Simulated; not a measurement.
# V_Ga in GaN (F-43m), charge −2, part 2 of 2

Wanted: the geometry of V_Ga at charge −2 in GaN (F-43m), and the states that it brings. We take a cell of 36 host atoms with 1 Ga taken out.

Plane-wave PAW DFT, r2SCAN; relaxation and single points of a defect supercell at fixed charge in a uniform background.

So far: The structure; Relaxation, r2SCAN.

### Step 3. Single point

Level of this step: plane-wave PAW DFT, r2SCAN; single point of a charged defect supercell on the structure relaxed with r2SCAN; PAW set soft_1.

The relaxed structure is kept and the sampling changed to a 2×2×2 shifted mesh. This run also reports how far each state near the gap is spread, and the spin density at the nuclei.

The sampling is now a 2×2×2 shifted mesh.

File qm2_M1.point/input.yaml:

```yaml
crystal:
  checkpoint: "../qm2_M1.relax.run"
  host: checkpoint
total_charge: -2
basis:
  ecutwfc: 500
  xc_grid: 2
hamiltonian:
  xc: r2scan
  pseudopotentials: { kind: paw, paw: { folder: soft_1 } }
kpoints:
  mp_grid: { grid: [2, 2, 2], shift: [0.5, 0.5, 0.5] }
magnetization:
  spin_polarized: true
  initial_magnetization: 1
  spin_locking: { lock_magnetization: hard }
scf:
  occupations: { method: fermi_dirac, width: 0.01 }
  max_iter: 60
output:
  forces: true
  eigenvalues: true
  charged_corrections:
    epsilon: 6.0
    static_epsilon: 10.56
    defect_position: [0.5, 0.333333, 0.666667]
  eigenstates: { localisation: true }
  populations: true
  efg: {}
checkpoint:
  read: "../qm2_M1.relax.run"
  write: "../qm2_M1.point.run"
  compress: false
  write_wavefunctions: false
  write_every: 100000
```

Started as:

```console
> dft run input.yaml --threads 8 --pin off --max-ram 15073MiB --backend cpu --events-out ev --progress --plain --runs-dir out
```

Numbers of over 12 decimals in the logs are rounded to 6 here.

Log:

```text
[...]
crystal.checkpoint: the structure is that of <dir>, a `relax` run, at its step 5: its result, under r2scan at a charge of -2 e; 35 atoms read, 0 with a starting moment; crystal.structure_sha256 for this input is
[...]
Crystal: 35 atoms, lattice volume = 409.569 Å³
Basis set: ecut = 500 eV, 10411 PW (Γ), exchange–correlation on 96×144×144 points (8 copies of the dense FFT grid, shifted against one another)
Bands: 192, of which v1, the nominal top of the filled ones, is band 157 counted from 1 (156 counted from 0)
Symmetry: 1 space group operations
[...]
k-points: 4 of 8 (time reversal used)
[...]
Stability of the state it starts from, as read at its close in the collinear treatment: not read, because the mixer in use, unlike msr1, does not test its closes by its own steps (another_mixer); its run was given moments
Starting moments: Σ|m| = 1 μB on 35 of 35 sites; this step starts from the density that it was given
[...]
SCF iter  13: F=-71358.363250 eV  HF=-71358.363250 eV  |F-HF|=8.73e-11  |Δ(HF+E_count)|=   3.89e-8  Δρ=1.58e-6 (↑1.25e-6 ↓1.58e-6)  dr2=2.09e-8  dr2_τ=1.90e-10  dr2_m=6.40e-10  M=1.000 μB ∫|m|=1.214 μB  ethr=2.21e-11  ⟨swp⟩=4.1  Hψ=4064  notcnv=0
SCF 1 converged in 13 iterations: F = -71358.363250 eV  dr2 = 2.09e-8
[...]
this state was not tested for a lower state beside it, because the mixer in use, unlike msr1, does not test its closes by its own steps (another_mixer; see scf.mixing.algorithm and scf.lower_state_search)
SCF converged after 13 iterations
Magnetization: 1.0000 μB (157.0000 up, 156.0000 down)
Absolute magnetization: 1.2155 μB (∫|ρ↑−ρ↓|, with the PAW one-centre terms)
[...]
Per-site moments (μB) at R_I (Å): [(1.56465214666274e-5, 0.799576), (-0.000784241, 0.801995), (-0.000135243, 0.801995), [... 32 left out ...]
Free energy (F): -71358.363250 eV
[...]
Internal energy: -71358.363250 eV  (E = F + TS)
E sigma→0 (E₀):  -71358.363250 eV
Fermi energy:    9.941122 (↑ 10.792079, ↓ 9.941119) eV
[...]
--- Forces (eV/Å), atoms counted from 1 ---
  atom   1  Ga     0.05562303     0.02678394     0.02964516
  atom   2  N     -0.03919340    -0.00997527    -0.03745448
  [... 2 atoms left out ...]
  atom   5  Ga    -0.00564732     0.06088526     0.05074330
  [... 3 atoms left out ...]
  atom   9  Ga     0.00599360     0.04922064     0.05609877
  [... 2 atoms left out ...]
  atom  12  N     -0.01511826     0.01687814     0.01348237
  [... 6 atoms left out ...]
  atom  19  Ga     0.09082156     0.02856798    -0.03269697
  [... 3 atoms left out ...]
  atom  23  Ga     0.02648962    -0.03154446    -0.04307681
  atom  24  N      0.00116323    -0.06992049     0.07932168
  [... 2 atoms left out ...]
  atom  27  Ga     0.03429434    -0.02437898    -0.03401245
  atom  28  N     -0.01187347     0.06872610    -0.05491926
  atom  29  N     -0.06575926     0.02204339     0.02428205
  [... 2 atoms left out ...]
  atom  32  Ga     0.09876724    -0.01748293     0.01508572
  [... 3 atoms left out ...]
  max |Σ_I F_I| component: 5.20e-3 eV/Å
--- PAW observables at the nuclei: V_zz in 10²¹ V/m², potentials from the cell's mean, atoms counted from 1 ---
  [... 8 lines on atoms farther from the defect left out ...]
  atom   5  Ga V_zz =    -7.007122   η = 0.0786   by run symmetry: allowed
            electrostatic potential = -4134.581042 V   contact ρ = 191346.931955 e/Å³   contact ρ_s (e/Å³): all electrons -0.042538, valence -0.042021
  [... 6 lines on atoms farther from the defect left out ...]
  atom   9  Ga V_zz =    -6.985589   η = 0.0769   by run symmetry: allowed
[...]
atom  12  N  V_zz =    +2.444235   η = 0.6220   by run symmetry: allowed
[...]
atom  19  Ga V_zz =    -7.138196   η = 0.2888   by run symmetry: allowed
[...]
atom  23  Ga V_zz =    -6.236819   η = 0.2812   by run symmetry: allowed
[...]
atom  24  N  V_zz =    -5.031405   η = 0.0426   by run symmetry: allowed
[...]
atom  27  Ga V_zz =    -6.198166   η = 0.2943   by run symmetry: allowed
[...]
atom  28  N  V_zz =    -4.998472   η = 0.0450   by run symmetry: allowed
[...]
atom  29  N  V_zz =    +2.622804   η = 0.5839   by run symmetry: allowed
[...]
atom  32  Ga V_zz =    -7.088818   η = 0.3093   by run symmetry: allowed
[...]
--- Charged-cell corrections in eV (Makov–Payne, q = -2.000 e, ε = 6.000 of the electrons, 10.560 with the ions) ---
[...]
E_corr1          = +1.812519  (monopole, q²α_M/2εL)
  F Makov-Payne    = n/a  (the rows are of the electrons' constant alone; dft place-levels tells what screens the charge)
[...]
--- Band table (eV; the first three rows and the last of 8) ---
[...]
[... further k-points left out ...]
--- Löwdin populations: 35 sites ---
  site symbol       q [e]    m [muB]
     0     Ga     12.1999     0.0005
     1      N      5.8333    -0.0007
  [... 2 atoms left out ...]
     4     Ga     12.2087    -0.0019
  [... 3 atoms left out ...]
     8     Ga     12.2090    -0.0019
  [... 2 atoms left out ...]
    11      N      5.7346     0.5013
  [... 6 atoms left out ...]
    18     Ga     12.2107    -0.0017
  [... 3 atoms left out ...]
    22     Ga     12.2089    -0.0028
    23      N      5.8685     0.0281
  [... 2 atoms left out ...]
    26     Ga     12.2092    -0.0028
    27      N      5.8680     0.0281
    28      N      5.7315     0.5118
  [... 2 atoms left out ...]
    31     Ga     12.2111    -0.0017
  [... 3 atoms left out ...]
  spilling = 0.001982 (of n_electrons = 313.000000)
```

It took 1.7 min on 8 threads of Arm Neoverse N1, shared host; peak memory 3.9 GiB.

Reading the cycles: dr2 is the Hartree energy of the density residual (eV), the measure of convergence; HF is the Harris–Foulkes estimate of the energy, which meets the free energy F at convergence.

Under r2SCAN at a 2×2×2 shifted mesh the largest force component on this structure is 0.16 eV/Å, so it isn't at rest in these settings.

States next to the filling edge at the first k-point, on the run's own zero (eigenstates.tsv). The participation number counts the atoms that a state is spread over, of 35; bands count from 0.

| spin | band | energy (eV) | occupation | participation | largest share on | share |
| --- | --- | --- | --- | --- | --- | --- |
| down | 150 | 8.195 | 1.00 | 11.6 | N24 | 0.16 |
| down | 151 | 8.215 | 1.00 | 21.0 | N28 | 0.08 |
| down | 152 | 8.335 | 1.00 | 21.0 | N28 | 0.09 |
| down | 153 | 8.492 | 1.00 | 21.2 | N10 | 0.07 |
| down | 154 | 9.437 | 1.00 | 7.9 | N29 | 0.22 |
| down | 155 | 9.682 | 1.00 | 4.4 | N24 | 0.33 |
| down | 156 | 10.200 | 0.00 | 3.1 | N12 | 0.42 |
| down | 157 | 12.038 | 0.00 | 33.4 | N14 | 0.04 |
| down | 158 | 13.910 | 0.00 | 32.3 | Ga30 | 0.04 |
| down | 159 | 14.116 | 0.00 | 26.9 | Ga13 | 0.06 |
| down | 160 | 14.125 | 0.00 | 28.9 | Ga1 | 0.06 |
| up | 151 | 8.175 | 1.00 | 21.0 | N24 | 0.08 |
| up | 152 | 8.252 | 1.00 | 18.5 | N22 | 0.09 |
| up | 153 | 8.460 | 1.00 | 21.1 | N22 | 0.07 |
| up | 154 | 8.528 | 1.00 | 4.4 | N29 | 0.34 |
| up | 155 | 9.063 | 1.00 | 8.3 | N28 | 0.21 |
| up | 156 | 9.608 | 1.00 | 4.4 | N24 | 0.33 |
| up | 157 | 11.976 | 0.00 | 33.4 | N14 | 0.04 |
| up | 158 | 13.902 | 0.00 | 32.2 | Ga30 | 0.04 |
| up | 159 | 14.093 | 0.00 | 27.2 | Ga13 | 0.06 |
| up | 160 | 14.123 | 0.00 | 28.9 | Ga1 | 0.05 |
| up | 161 | 14.184 | 0.00 | 29.5 | Ga15 | 0.06 |

Under r2SCAN at the first k-point of a 2×2×2 shifted mesh, the highest filled state is spin down, spread over 4 of 35 atoms, and the lowest empty one, 0.52 eV above it, is spin down, spread over 3 of 35 atoms.

Löwdin populations of the atoms near the centre, and their excess over far atoms of the same element, which can also hold differences between inequivalent host sites (the log counts sites from 0):

```csv
atom,distance from the centre (Å),electrons,excess
N28,2.05,5.868,0.031
N24,2.06,5.869,0.032
N29,2.14,5.731,-0.105
N12,2.16,5.735,-0.102
Ga27,3.11,12.209,0.006
Ga23,3.12,12.209,0.005
Ga32,3.13,12.211,0.008
Ga19,3.14,12.211,0.007
```

The largest moments in the atoms' spheres: N29 0.37, N12 0.36, N28 0.02, N24 0.02, N35 0.01, N26 0.01 μB.

Isotropic hyperfine couplings from the contact spin densities (Fermi contact term with core polarisation, no dipolar part), the largest:

```csv
atom,isotope,distance from the centre (Å),contact spin density (e/Å³),A (MHz)
Ga11,69Ga,3.17,-0.960,-153.0
Ga17,69Ga,3.17,-0.470,-74.9
Ga7,69Ga,3.18,-0.470,-74.9
Ga34,69Ga,3.17,-0.461,-73.6
Ga25,69Ga,3.18,-0.461,-73.5
N29,14N,2.14,0.503,24.1
N12,14N,2.16,0.489,23.4
Ga23,69Ga,3.12,-0.0985,-15.7
Ga27,69Ga,3.11,-0.0984,-15.7
Ga5,69Ga,3.15,-0.0425,-6.8
```

### Step 4. Outcome

```json
{
  "charge": "−2",
  "total moment": "1.00 μB, locked in the input",
  "energy gained in the first finished relaxation of this state as set up": "1.50 eV, from the randomly displaced start",
  "largest displacement from the ideal sites": "0.22 Å",
  "atoms nearest to the centre": "N 2.05, N 2.06, N 2.14, N 2.16, Ga 3.11, Ga 3.12, Ga 3.13, Ga 3.14, Ga 3.14, Ga 3.15, Ga 3.17, Ga 3.17, Ga 3.17, Ga 3.18 Å",
  "highest filled state at the first k-point": "spin down, spread over 4 of 35 atoms",
  "lowest empty state at the first k-point": "0.52 eV above it, spin down, spread over 3 of 35 atoms",
  "largest moment in an atom's sphere": "0.37 μB on N29; 1 other comes within a tenth of that"
}
```

At charge −2 the cell relaxes by 1.50 eV from its start (a figure that depends in part on that start) in its first finished relaxation; after the last one (r2SCAN) atoms stand up to 0.22 Å from the ideal sites; at the first k-point the highest filled state is spread over 4 of 35 atoms and the lowest empty one lies 0.52 eV above it. The energy fell by 1.503 eV from the randomly displaced start; against the sites as typed, N12 ends farthest off, by 0.22 Å, once the mean shift is taken out. What this leaves open: the images are only 6.4 Å apart; r2SCAN makes the gap too small and tends to spread out bound carriers; force components of up to 0.16 eV/Å remain in a run at the final settings.

[Logs are printed without paths, hosts, clocks, repeated set-up lines and the standing remarks that a program may print on its own settings, such as how far it seeks lower states.]

[Hosts, paths, dates, database ids (printed as entryN), source tags and the programs' standing remarks are cut or masked in the printed files.]

[A defect's name tells the site on which it was built; relaxed atoms can leave that site.]

[For some hosts the program warned that the k-mesh of the response run may be too coarse for force constants and the static dielectric constant; such warnings are not shown here.]
